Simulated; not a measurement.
# SiC/AlN/ZrB2: a contact from a semiconductor to a metal

Aim: where the metal's Fermi level sits in the semiconductor's gap in SiC/AlN/ZrB2, and what the stack passes. The semiconductor is SiC zinc blende(111), undoped, with its far face capped by hydrogen, and the metal is ZrB2 AlB2(0001), with AlN wurtzite(0001) between them (whole bilayers). After relaxation the nearest pair at the metal is Zr–Al at 3.10 Å, at a slant. The common net has a side of 3.097 Å, which strains the semiconductor by +0.0 %, the layer between by -1.1 % and the metal by -2.6 %, against typed lattice constants near PBE's. The first steps treat the bulk crystals alone.

Method: PBE DFT, plane waves, PAW files, in the first sound run; inputs show where later runs differ.

## 1. Set-up

The structure is cubic, space group F-43m (No. 216). The conventional cell has a = 4.380 Å, b = 4.380 Å, c = 4.380 Å, α = 90.00°, β = 90.00°, γ = 90.00°. Nearest to Si lie 4 C at 1.90 Å. Nearest to C lie 4 Si at 1.90 Å. Farther neighbours are not listed.

Structure file:

```cif
data_structure
_symmetry_space_group_name_H-M 'F-43m'
_symmetry_Int_Tables_number 216
_cell_length_a 4.3799
_cell_length_b 4.3799
_cell_length_c 4.3799
_cell_angle_alpha 90.000
_cell_angle_beta 90.000
_cell_angle_gamma 90.000
_cell_volume 84.02
loop_
_atom_site_label
_atom_site_type_symbol
_atom_site_symmetry_multiplicity
_atom_site_Wyckoff_symbol
_atom_site_fract_x
_atom_site_fract_y
_atom_site_fract_z
_atom_site_occupancy
Si1 Si 4 a 0.00000 0.00000 0.00000 1
C1 C 4 c 0.25000 0.25000 0.25000 1
```

## 2. Layer spacing of the electrode, 6 atoms, electrode SiC zinc blende(111)

The electrode is held to the junction's net and relaxed along the normal; its spacing is used for the ideal lead layers.

Input file input.yaml:

```yaml
crystal:
  lattice:
    - [3.097, 0.0, 0.0]
    - [-1.5485, 2.6820806755, 0.0]
    - [0.0, 0.0, 7.5866014998]
  atoms:
    - { symbol: Si, position: [0.0, 0.0, 0.0] }
    - { symbol: C, position: [0.0, 0.0, 0.25] }
    - { symbol: Si, position: [0.3333333333, 0.6666666667, 0.3333333333] }
    - { symbol: C, position: [0.3333333333, 0.6666666667, 0.5833333333] }
    - { symbol: Si, position: [0.6666666667, 0.3333333333, 0.6666666667] }
    - { symbol: C, position: [0.6666666667, 0.3333333333, 0.9166666667] }
kpoints:
  mp_grid: { grid: [12, 12, 4] }
scf:
  occupations: { method: fermi_dirac, width: 0.1 }
  max_iter: 150
hamiltonian:
  xc: pbe
relax:
  f_tol: 0.01
  max_steps: 40
  cell: { fix: [a, b, angles] }
```

On the command line:

```bash
$ dft run input.yaml --threads 4 --pin off --max-ram 10240MiB --backend cpu --events-out ev --progress --plain --runs-dir out
```

Numbers of over 12 decimals in the logs are rounded to 6 here.

What it wrote:

```text
Engine: dft, aarch64-unknown-linux-gnu
Pseudopotentials: kind: paw
Pseudopotential: Si, paw, valence charge 4, recommended cutoff 420 eV (normal), Si.paw
Pseudopotential: C, paw, valence charge 4, recommended cutoff 420 eV (normal), C.paw
Functional definition: PBE
  parameter kappa = 0.804
  parameter beta = 0.066725
  exchange = pbe_x(kappa = kappa, mu = beta*pi^2/3)
  correlation = pbe_c(beta = beta)
Crystal: 6 atoms, lattice volume = 63.017 Å³
Basis set: ecut = 420 eV, 1225 PW (Γ), exchange–correlation on 48×48×108 points (8 copies of the dense FFT grid, shifted against one another)
Bands: 18, of which v1, the nominal top of the filled ones, is band 12 counted from 1 (11 counted from 0)
Symmetry: 18 space group operations
Space group: R3m (ITA 160), of the structure as read, at distance tolerance 4.0e-5 Å
k-points: 69 of 576 (time reversal used)
Non-local potential: Si, projectors of the file, l = 0: 2, l = 1: 2, l = 2: 2
Non-local potential: C, projectors of the file, l = 0: 2, l = 1: 2, l = 2: 1
PAW form: soft (Blöchl's): semilocal exchange-correlation on the pseudo side does not see the compensation charge
PAW one-centre angular grid: Si, 110 points (default); XC on 64 Gauss nodes
PAW one-centre angular grid: C, 110 points (default); XC on 64 Gauss nodes
Initial density: superposition of atomic densities (neutral atoms: chi_scale 0, normalization atom), corrected by the library's trained network
Initial wavefunctions: pseudopotential atomic-orbital guess
Functional: x = pbe(κ = 0.804, μ = 0.219515), c = pbe(β = 0.066725)
SCF iter   1: F=—  HF=-2661.480583 eV  |F-HF|=—  |Δ(HF+E_count)|=         —  Δρ=2.38e-3  dr2=3.80e-3  ethr=1.77e-3  ⟨swp⟩=5.7  Hψ=7146  notcnv=0
preconditioner: auto → none  [insulator: Δε(μ)=1.348 eV  Ē_g=11.854 eV  σ=0.100 eV  W_gap=1.00  n_scr=4 (ndim 8)  ℏωp=22.9 eV  f_vac=0.000  D(μ)=0.00/eV (n_scr^D=0)  ε∞_Penn≈4.7]
SCF iter   2: F=—  HF=-2661.480514 eV  |F-HF|=—  |Δ(HF+E_count)|=   6.86e-5  Δρ=5.54e-4  dr2=5.85e-5  ethr=1.58e-5  ⟨swp⟩=2.3  Hψ=2590  notcnv=0
SCF iter   3: F=—  HF=-2661.480679 eV  |F-HF|=—  |Δ(HF+E_count)|=   1.65e-4  Δρ=2.58e-4  dr2=1.20e-5  ethr=2.44e-7  ⟨swp⟩=2.8  Hψ=1980  notcnv=0
iter 4 did not close the SCF: its close was put off for the readings that it lacked (scf_convergence_deferred on its scf_iter line)
SCF iter   4: F=-2661.480725 eV  HF=-2661.480725 eV  |F-HF|=1.88e-7  |Δ(HF+E_count)|=   4.61e-5  Δρ=1.36e-5  dr2=5.17e-8  ethr=5.01e-8  ⟨swp⟩=2.0  Hψ=1946  notcnv=0
iter 5 did not close the SCF: its close was put off for the readings that it lacked (scf_convergence_deferred on its scf_iter line)
SCF iter   5: F=-2661.480725 eV  HF=-2661.480725 eV  |F-HF|=7.41e-10  |Δ(HF+E_count)|=   2.12e-7  Δρ=1.49e-6  dr2=9.24e-10  ethr=2.16e-10  ⟨swp⟩=2.0  Hψ=1968  notcnv=0
SCF iter   6: F=-2661.480725 eV  HF=-2661.480725 eV  |F-HF|=3.09e-11  |Δ(HF+E_count)|=  8.72e-10  Δρ=2.40e-7  dr2=2.16e-11  ethr=3.85e-12  ⟨swp⟩=1.4  Hψ=3467  notcnv=0
SCF 1 converged in 6 iterations: F = -2661.480725 eV  dr2 = 2.16e-11
  greatest PAW one-centre occupation: 0.643 electrons in one spin orbital (limit 2), on the C atom at site 5 (counted from 0), in its partial waves of l = 0
relax step   1: F+E_penalty+E_count = -2661.48072521 eV  Δ(F+E_penalty+E_count) = +0.000e0 eV  max|allowed force component| = 6.019e-4 eV/Å  Δτ_max = 0.0000 Å  P = -0.028 GPa  Ω = 63.017 Å³  fix = [a, b, alpha, beta, gamma]  reactions: a -0.015, b -0.015 GPa  (6 SCF iters, dr2 threshold 1.00e-7 eV, accepted)
Crystal: 6 atoms, lattice volume = 63.013 Å³
Initial density: handed on by an earlier stage of this run
Initial wavefunctions: those handed on with the density
iter 1 solved again at ethr=1.37e-9 eV; its pass at ethr=3.10e-3 eV (dr2=3.29e-7 eV) is discarded
SCF iter   1: F=—  HF=-2661.480711 eV  |F-HF|=—  |Δ(HF+E_count)|=         —  Δρ=2.20e-5  dr2=3.34e-7  ethr=1.37e-9  ⟨swp⟩=2.7  Hψ=6870  notcnv=0
preconditioner: auto → none  [insulator: Δε(μ)=1.373 eV  Ē_g=11.864 eV  σ=0.100 eV  W_gap=1.00  n_scr=4 (ndim 8)  ℏωp=22.9 eV  f_vac=0.000  D(μ)=0.00/eV (n_scr^D=0)  ε∞_Penn≈4.7]
SCF iter   2: F=—  HF=-2661.480735 eV  |F-HF|=—  |Δ(HF+E_count)|=   2.39e-5  Δρ=5.92e-6  dr2=1.72e-8  ethr=1.37e-9  ⟨swp⟩=2.0  Hψ=2070  notcnv=0
iter 3 did not close the SCF: its close was put off for the readings that it lacked (scf_convergence_deferred on its scf_iter line)
SCF iter   3: F=-2661.480735 eV  HF=-2661.480735 eV  |F-HF|=8.64e-11  |Δ(HF+E_count)|=   4.45e-9  Δρ=1.91e-6  dr2=1.30e-9  ethr=7.19e-11  ⟨swp⟩=2.1  Hψ=2054  notcnv=0
iter 4 did not close the SCF: its close was put off for the readings that it lacked (scf_convergence_deferred on its scf_iter line)
SCF iter   4: F=-2661.480735 eV  HF=-2661.480735 eV  |F-HF|=1.64e-11  |Δ(HF+E_count)|=  2.50e-11  Δρ=3.09e-7  dr2=2.37e-11  ethr=5.40e-12  ⟨swp⟩=2.0  Hψ=2072  notcnv=0
iter 5 did not close the SCF: its close was put off for the readings that it lacked (scf_convergence_deferred on its scf_iter line)
SCF iter   5: F=-2661.480735 eV  HF=-2661.480735 eV  |F-HF|=9.09e-13  |Δ(HF+E_count)|=  1.86e-11  Δρ=2.91e-8  dr2=3.26e-13  ethr=1.00e-12  ⟨swp⟩=1.0  Hψ=1242  notcnv=0
iter 6 did not close the SCF: its close was put off for the readings that it lacked (scf_convergence_deferred on its scf_iter line)
SCF iter   6: F=-2661.480735 eV  HF=-2661.480735 eV  |F-HF|=4.55e-13  |Δ(HF+E_count)|=  4.55e-13  Δρ=5.73e-9  dr2=1.10e-14  ethr=1.00e-12  ⟨swp⟩=1.0  Hψ=1242  notcnv=0
SCF iter   7: F=-2661.480735 eV  HF=-2661.480735 eV  |F-HF|=0.00e0  |Δ(HF+E_count)|=  1.36e-12  Δρ=1.24e-9  dr2=7.56e-16  ethr=1.00e-12  ⟨swp⟩=1.0  Hψ=2760  notcnv=0
SCF 2 converged in 7 iterations: F = -2661.480735 eV  dr2 = 7.56e-16
relax step   2: F+E_penalty+E_count = -2661.48073472 eV  Δ(F+E_penalty+E_count) = -9.504e-6 eV  max|allowed force component| = 1.022e-3 eV/Å  Δτ_max = 0.0000 Å  P = -0.011 GPa  Ω = 63.013 Å³  energy of the carried Pulay correction = +8.637e-6 eV  fix = [a, b, alpha, beta, gamma]  reactions: a -0.010, b -0.010 GPa  (7 SCF iters, dr2 threshold 7.10e-9 eV, accepted)
Initial wavefunctions: pseudopotential atomic-orbital guess (no wavefunctions were taken with the density)
iter 1 solved again at ethr=7.88e-8 eV; its pass at ethr=3.10e-3 eV (dr2=1.89e-5 eV) is discarded
SCF iter   1: F=—  HF=-2661.480711 eV  |F-HF|=—  |Δ(HF+E_count)|=         —  Δρ=4.10e-6  dr2=4.73e-9  ethr=7.88e-8  ⟨swp⟩=3.0  Hψ=10492  notcnv=0
eigensolver tolerance schedule: the retry pair's looser diagonalisation over-reported the residual by 3996.91 of it (diagonalisation noise at 0.11 of the residual, at the tolerance the schedule requests for it); recorded, not acted on — ethr = c·dr2/N_el stays at c = 1.0e-1
SCF iter   2: F=—  HF=-2661.480735 eV  |F-HF|=—  |Δ(HF+E_count)|=   2.40e-5  Δρ=2.24e-6  dr2=1.79e-9  ethr=1.97e-11  ⟨swp⟩=3.0  Hψ=2815  notcnv=0
SCF iter   3: F=—  HF=-2661.480735 eV  |F-HF|=—  |Δ(HF+E_count)|=  2.13e-10  Δρ=1.44e-6  dr2=6.54e-10  ethr=7.44e-12  ⟨swp⟩=1.0  Hψ=1242  notcnv=0
SCF iter   4: F=—  HF=-2661.480735 eV  |F-HF|=—  |Δ(HF+E_count)|=  4.27e-11  Δρ=9.20e-7  dr2=2.44e-10  ethr=2.73e-12  ⟨swp⟩=1.0  Hψ=1242  notcnv=0
SCF iter   5: F=—  HF=-2661.480735 eV  |F-HF|=—  |Δ(HF+E_count)|=  1.82e-12  Δρ=7.00e-7  dr2=1.37e-10  ethr=1.02e-12  ⟨swp⟩=1.0  Hψ=1242  notcnv=0
SCF iter   6: F=—  HF=-2661.480735 eV  |F-HF|=—  |Δ(HF+E_count)|=  9.09e-13  Δρ=5.39e-7  dr2=8.16e-11  ethr=1.00e-12  ⟨swp⟩=1.0  Hψ=1242  notcnv=0
iter 7 did not close the SCF: its close was put off for the readings that it lacked (scf_convergence_deferred on its scf_iter line)
SCF iter   7: F=-2661.480735 eV  HF=-2661.480735 eV  |F-HF|=1.82e-12  |Δ(HF+E_count)|=  9.09e-13  Δρ=2.86e-7  dr2=2.31e-11  ethr=1.00e-12  ⟨swp⟩=1.0  Hψ=1242  notcnv=0
iter 8 did not close the SCF: its close was put off for the readings that it lacked (scf_convergence_deferred on its scf_iter line)
SCF iter   8: F=-2661.480735 eV  HF=-2661.480735 eV  |F-HF|=4.55e-13  |Δ(HF+E_count)|=  9.09e-13  Δρ=1.04e-7  dr2=3.04e-12  ethr=1.00e-12  ⟨swp⟩=1.0  Hψ=1242  notcnv=0
iter 9 did not close the SCF: its close was put off for the readings that it lacked (scf_convergence_deferred on its scf_iter line)
SCF iter   9: F=-2661.480735 eV  HF=-2661.480735 eV  |F-HF|=4.55e-13  |Δ(HF+E_count)|=  9.09e-13  Δρ=3.64e-8  dr2=3.63e-13  ethr=1.00e-12  ⟨swp⟩=1.0  Hψ=1242  notcnv=0
iter 10 did not close the SCF: its close was put off for the readings that it lacked (scf_convergence_deferred on its scf_iter line)
SCF iter  10: F=-2661.480735 eV  HF=-2661.480735 eV  |F-HF|=1.36e-12  |Δ(HF+E_count)|=  4.55e-13  Δρ=3.81e-10  dr2=8.67e-17  ethr=1.00e-12  ⟨swp⟩=1.0  Hψ=1242  notcnv=0
SCF iter  11: F=-2661.480735 eV  HF=-2661.480735 eV  |F-HF|=9.09e-13  |Δ(HF+E_count)|=  9.09e-13  Δρ=4.02e-10  dr2=8.26e-17  ethr=1.00e-12  ⟨swp⟩=1.0  Hψ=2766  notcnv=0
SCF 3 converged in 11 iterations: F = -2661.480735 eV  dr2 = 8.26e-17
relax step   3: F+E_penalty+E_count = -2661.48073472 eV  Δ(F+E_penalty+E_count) = +2.274e-12 eV  max|allowed force component| = 1.022e-3 eV/Å  Δτ_max = 0.0000 Å  P = -0.012 GPa  Ω = 63.013 Å³  fix = [a, b, alpha, beta, gamma]  reactions: a -0.011, b -0.011 GPa  stress off target by 1.37e-2 GPa on what of the cell is left free  SCF on the basis re-selected at this cell (its energy is not comparable with the rows above)  (11 SCF iters)
basis re-selected at this cell: Δ(F+E_penalty+E_count) = +2.274e-12 eV, ΔP = -0.000 GPa vs the last step (what re-selecting the basis moved, of the pressure what is left beyond the Pulay correction that the steps carried, after the strain that the cell walked since its last selection, with what the two solves' SCF thresholds leave and, on support functions, any second-order correction that the steps lacked; it is no  [...]
SCF converged after 11 iterations
Free energy (F): -2661.480735 eV
Harris-Foulkes:  -2661.480735 eV  (|F-HF|=9.09e-13)
Internal energy: -2661.480680 eV  (E = F + TS)
E sigma→0 (E₀):  -2661.480708 eV
Entropy (-TS):   -0.000054 eV (-0.009 meV/atom)
Fermi energy:    10.071551 eV
--- Per-component energies (eV) ---
  E_band       = 82.509951
  E_kinetic    = 404.742827
  E_local      = -315.956988  (includes V_loc(G=0)·N_el)
  E_nonlocal   = 154.990211
  E_hartree    = 96.611039
  E_xc         = -315.708293
  E_vxc        = -327.066085  (∫ρ·V_xc dr)
  E_paw        = -1836.062422  (= ΣΔE_a)
  E_vpaw       = -27.422126  (= ΣTr[D̂ρ^β])
  E_aug_tail   = 0.000034  (compensation charges beyond the density's cutoff)
  E_ewald      = -850.097088
  E_smearing   = -0.000054  (= −TS)
  E_closure    = 0.000000  (closes the sum)
  Σ components = -2661.480735   (vs F -2661.480735, Δ=0.00e0)
--- Forces (eV/Å), atoms counted from 1 ---
  atom   1  Si    -0.00000000     0.00000000     0.00102225
  atom   2  C      0.00000000    -0.00000000    -0.00102214
  atom   3  Si    -0.00000000     0.00000000     0.00102225
  atom   4  C      0.00000000    -0.00000000    -0.00102214
  atom   5  Si    -0.00000000     0.00000000     0.00102225
  atom   6  C      0.00000000    -0.00000000    -0.00102214
  max |Σ_I F_I| component: 3.54e-7 eV/Å
--- Stress (GPa, compression-positive) ---
       -0.010601       0.000000      -0.000000
        0.000000      -0.010601      -0.000000
       -0.000000      -0.000000      -0.013740
  P = ⅓ Tr σ = -0.0116 GPa (-0.116 kbar)
--- Relaxed structure (2 steps of the walk, 2 accepted, 1 SCFs on fresh bases) ---
  F+E_penalty+E_count = -2661.48073472 eV   max|allowed force component| = 1.022e-3 eV/Å   (the final SCF, on the basis selected at the relaxed cell)
  cell:  # Å, volume = 63.0125 Å³
    - [3.097000, 0, 0]
    - [-1.548500, 2.682081, 0]
    - [0, 0, 7.586017]
  atoms:
    - { symbol: Si, position: [0, 0, -3.873759538431512e-6] }
    - { symbol: C, position: [0, 0, 0.250004] }
    - { symbol: Si, position: [0.333333, 0.666667, 0.333329] }
    - { symbol: C, position: [0.333333, 0.666667, 0.583337] }
    - { symbol: Si, position: [0.666667, 0.333333, 0.666663] }
    - { symbol: C, position: [0.666667, 0.333333, 0.916671] }
```

Run time: 5 s. Hardware: 4 threads of Arm Neoverse V2, shared host; peak memory 0.42 GiB; 19 s of CPU time.

Little changed from the start: no atom moved by 0.005 Å and no cell edge by 0.1 %.

Numbers from this step:

- free energy: -2661.4807 eV
- Fermi energy: 10.07 eV
- pressure: -0.01165 GPa

## 3. The strained electrode, 3 atoms, electrode ZrB2 AlB2(0001)

System of this step: ZrB2. It takes space group P6/mmm (No. 191, hexagonal). Conventional cell: a = 3.097 Å, b = 3.097 Å, c = 3.615 Å, α = 90.00°, β = 90.00°, γ = 120.00°. Nearest to Zr lie 12 B at 2.54 Å. Nearest to B lie 3 B at 1.79 Å and 6 Zr at 2.54 Å. Farther neighbours are not listed.

The electrode is held to the junction's net and relaxed along the normal; its spacing is used for the ideal lead layers.

input.yaml, the sections that differ from step 2:

```yaml
crystal:
  lattice:
    - [3.097, 0.0, 0.0]
    - [-1.5485, 2.6820806755, 0.0]
    - [0.0, 0.0, 3.6148600629]
  atoms:
    - { symbol: Zr, position: [0.0, 0.0, 0.0] }
    - { symbol: B, position: [0.3333333333, 0.6666666667, 0.5] }
    - { symbol: B, position: [0.6666666667, 0.3333333333, 0.5] }
kpoints:
  mp_grid: { grid: [12, 12, 9] }
# scf, hamiltonian, relax: as in step 2
```

What it wrote:

```text
[...]
Crystal: 3 atoms, lattice volume = 30.026 Å³
Basis set: ecut = 420 eV, 565 PW (Γ), exchange–correlation on 48×48×50 points (8 copies of the dense FFT grid, shifted against one another)
Bands: 13, of which v1, the nominal top of the filled ones, is band 9 counted from 1 (8 counted from 0)
Symmetry: 24 space group operations
[...]
k-points: 95 of 1296
[...]
SCF iter   1: F=—  HF=-4498.665195 eV  |F-HF|=—  |Δ(HF+E_count)|=         —  Δρ=1.19e-3  dr2=1.95e-4  ethr=1.77e-3  ⟨swp⟩=4.8  Hψ=6043  notcnv=0
[...]
SCF iter   6: F=-4498.665201 eV  HF=-4498.665201 eV  |F-HF|=3.34e-9  |Δ(HF+E_count)|=   8.29e-9  Δρ=4.64e-6  dr2=4.42e-9  ethr=1.91e-10  ⟨swp⟩=1.5  Hψ=3843  notcnv=0
SCF 1 converged in 6 iterations: F = -4498.665201 eV  dr2 = 4.42e-9
[...]
relax step   1: F+E_penalty+E_count = -4498.66520131 eV  Δ(F+E_penalty+E_count) = +0.000e0 eV  max|allowed force component| = 8.635e-17 eV/Å  Δτ_max = 0.0000 Å  P = +7.610 GPa  Ω = 30.026 Å³  fix = [a, b, alpha, beta, gamma]  reactions: a +13.022, b +13.022 GPa  (6 SCF iters, dr2 threshold 1.00e-7 eV, accepted)
Crystal: 3 atoms, lattice volume = 29.646 Å³
Basis set: ecut = 420 eV, 563 PW (Γ), exchange–correlation on 48×48×50 points (8 copies of the dense FFT grid, shifted against one another)
[...]
SCF iter   6: F=-4498.666447 eV  HF=-4498.666447 eV  |F-HF|=4.55e-12  |Δ(HF+E_count)|=  9.09e-12  Δρ=2.34e-7  dr2=1.29e-11  ethr=1.59e-12  ⟨swp⟩=1.0  Hψ=3655  notcnv=0
SCF 2 converged in 6 iterations: F = -4498.666447 eV  dr2 = 1.29e-11
relax step   2: F+E_penalty+E_count = -4498.66644748 eV  Δ(F+E_penalty+E_count) = -1.246e-3 eV  max|allowed force component| = 4.071e-16 eV/Å  Δτ_max = 0.0000 Å  P = +10.800 GPa  Ω = 29.646 Å³  energy of the carried Pulay correction = +5.106e-4 eV  fix = [a, b, alpha, beta, gamma]  reactions: a +14.864, b +14.864 GPa  (6 SCF iters, dr2 threshold 3.00e-7 eV, accepted)
Crystal: 3 atoms, lattice volume = 29.819 Å³
[...]
SCF iter   6: F=-4498.667614 eV  HF=-4498.667614 eV  |F-HF|=9.09e-13  |Δ(HF+E_count)|=  1.36e-11  Δρ=1.09e-7  dr2=3.21e-12  ethr=1.00e-12  ⟨swp⟩=1.0  Hψ=2907  notcnv=0
SCF 3 converged in 6 iterations: F = -4498.667614 eV  dr2 = 3.21e-12
relax step   3: F+E_penalty+E_count = -4498.66761437 eV  Δ(F+E_penalty+E_count) = -1.167e-3 eV  max|allowed force component| = 6.723e-16 eV/Å  Δτ_max = 0.0000 Å  P = +9.321 GPa  Ω = 29.819 Å³  energy of the carried Pulay correction = +2.780e-4 eV  fix = [a, b, alpha, beta, gamma]  reactions: a +14.010, b +14.010 GPa  (6 SCF iters, dr2 threshold 3.00e-7 eV, accepted)
[...]
relax step   4: F+E_penalty+E_count = -4498.66762000 eV  Δ(F+E_penalty+E_count) = -5.626e-6 eV  max|allowed force component| = 2.837e-16 eV/Å  Δτ_max = 0.0000 Å  P = +9.352 GPa  Ω = 29.815 Å³  energy of the carried Pulay correction = +2.829e-4 eV  fix = [a, b, alpha, beta, gamma]  reactions: a +14.028, b +14.028 GPa  (6 SCF iters, dr2 threshold 8.47e-9 eV, accepted)
Basis set: ecut = 420 eV, 563 PW (Γ), exchange–correlation on 48×48×48 points (8 copies of the dense FFT grid, shifted against one another)
[...]
SCF iter   8: F=-4498.667361 eV  HF=-4498.667361 eV  |F-HF|=2.73e-12  |Δ(HF+E_count)|=  1.82e-12  Δρ=2.70e-10  dr2=2.33e-17  ethr=1.00e-12  ⟨swp⟩=2.0  Hψ=3232  notcnv=0
SCF 5 converged in 8 iterations: F = -4498.667361 eV  dr2 = 2.33e-17
relax step   5: F+E_penalty+E_count = -4498.66736117 eV  Δ(F+E_penalty+E_count) = +2.588e-4 eV  max|allowed force component| = 2.529e-16 eV/Å  Δτ_max = 0.0000 Å  P = +9.341 GPa  Ω = 29.815 Å³  fix = [a, b, alpha, beta, gamma]  reactions: a +14.022, b +14.022 GPa  stress off target by 2.06e-2 GPa on what of the cell is left free  SCF on the basis re-selected at this cell (its energy is not comparable with the rows above)  (8 SCF iters)
[...]
SCF converged after 8 iterations
Free energy (F): -4498.667361 eV
[...]
Internal energy: -4498.659411 eV  (E = F + TS)
E sigma→0 (E₀):  -4498.663386 eV
Entropy (-TS):   -0.007950 eV (-2.650 meV/atom)
Fermi energy:    16.317348 eV
[...]
--- Stress (GPa, compression-positive) ---
       14.022337       0.000000      -0.000000
        0.000000      14.022337       0.000000
       -0.000000       0.000000      -0.020563
  P = ⅓ Tr σ = 9.3414 GPa (93.414 kbar)
--- Relaxed structure (4 steps of the walk, 4 accepted, 1 SCFs on fresh bases) ---
[...]
cell:  # Å, volume = 29.8152 Å³
    - [3.097000, 0, 0]
    - [-1.548500, 2.682081, 0]
    - [0, 0, 3.589417]
  atoms:
    - { symbol: Zr, position: [0, 0, 0.0] }
    - { symbol: B, position: [0.333333, 0.666667, 0.500000] }
    - { symbol: B, position: [0.666667, 0.333333, 0.500000] }
```

It took 2.6 s on 4 threads; peak memory 0.35 GiB; 8.9 s of CPU time.

Relaxation path:

```csv
step,energy less that of the first step (eV),largest force component (eV/Å),pressure (GPa),volume (Å³)
1,0.0000,0.0000,7.61,30.03
2,-0.0012,0.0000,10.80,29.65
3,-0.0024,0.0000,9.32,29.82
4,-0.0024,0.0000,9.35,29.82
5*,-0.0022,0.0000,9.34,29.82
```

Relaxation steps marked * repeat the geometry before them on a plane-wave basis chosen anew for their cell, so energy and pressure can jump there.

Forces are held to the 24 operations that the run works with; a distortion that breaks them can't arise in this run.

```csv
"conventional cell, symmetrised",before,after,change
a (Å),3.097,3.097,-0.0 %
b (Å),3.097,3.097,-0.0 %
c (Å),3.615,3.589,-0.7 %
volume (Å³/atom),10.01,9.94,-0.7 %
```

The relaxed structure:

```xyz
3
Lattice="3.0970 0.0000 0.0000 -1.5485 2.6821 0.0000 0.0000 0.0000 3.5894" Properties=species:S:1:pos:R:3 pbc="T T T"
Zr    0.0000    0.0000    0.0000
B     0.0000    1.7881    1.7947
B     1.5485    0.8940    1.7947
```

Numbers from this step:

```yaml
free_energy: -4498.6674 eV
fermi_energy: 16.32 eV
pressure: 9.341 GPa
```

(Part 1 of 5 ends here.)

[Logs are printed without paths, hosts, clocks, repeated set-up lines and the standing remarks that a program may print on its own settings, such as how far it seeks lower states.]

[Hosts, paths, dates, database ids (printed as entryN), source tags and the programs' standing remarks are cut or masked in the printed files.]
